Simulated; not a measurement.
```json
{"subject": "Quasiparticle gap of MoSO (2H monolayer (Janus))", "lattice_ang": [[3.0, 0.0, -0.0], [-1.5, 2.5981, -0.0], [0.0, 0.0, 28.8]], "atoms": [["Mo", 0.3333, 0.6667, 0.5083], ["O", 0.6667, 0.3333, 0.5482], ["S", 0.6667, 0.3333, 0.4518]], "method": "G0W0 on HSE06, plane waves, PAW; PAW set soft_1 (and 1 further level or step)", "program": "unnamed code", "settings_of_one_run": "cutoff 420 eV, 6×6×1 k-mesh, PAW set soft 1, empty bands 202, screening cutoff 54 eV, screening contour deformation, QP bands (v2, c2)", "cost": "2 runs, 2.7 min in all on 4 threads of Arm Neoverse V2, shared host (the runs of this entry)", "notes": "In doubt: masses and optical values from hybrid runs of this build are listed as unsure (in some of the runs), which bears on the screening that GW takes from such a start. Values taken over the cell’s volume include its vacuum. The program’s warnings: metallic iterate. The structure was relaxed with PBE. Limits: coarse mesh for a sheet; no spin-orbit coupling. For the G0W0 step: the program’s warnings for this run: metallic iterate.", "results": {"hse06_gap_over_mesh_and_listed_points": "1.635 eV, from k = Γ to k = (0.333, 0.333, 0.000)", "g0w0_hse06_gap_over_6_of_7_irreducible_mesh_points": "2.111 eV, from k = Γ to k = (0.333, 0.333, 0.000)", "gw_settings": "6×6×1 mesh, 202 empty bands, screening to 54 eV, PAW set soft_1 files", "known_limits": "finite bands, screening cutoff and k mesh; no spin-orbit coupling in G0W0"}}
```

[Paths, hosts, dates, memory and timing lines, banners, echoed tables and standing remarks are left out of the program output.]

[Logs are printed without paths, hosts, clocks, repeated set-up lines and the standing remarks that a program may print on its own settings, such as how far it seeks lower states.]

[Runs of the session that timed out or met a known fault of the program may be left out.]

[Cells called generated may have been cut or substituted from an entry of the Crystallography Open Database or the Materials Project.]

[Hosts, paths, dates, database ids (printed as entryN), source tags and the programs' standing remarks are cut or masked in the printed files.]
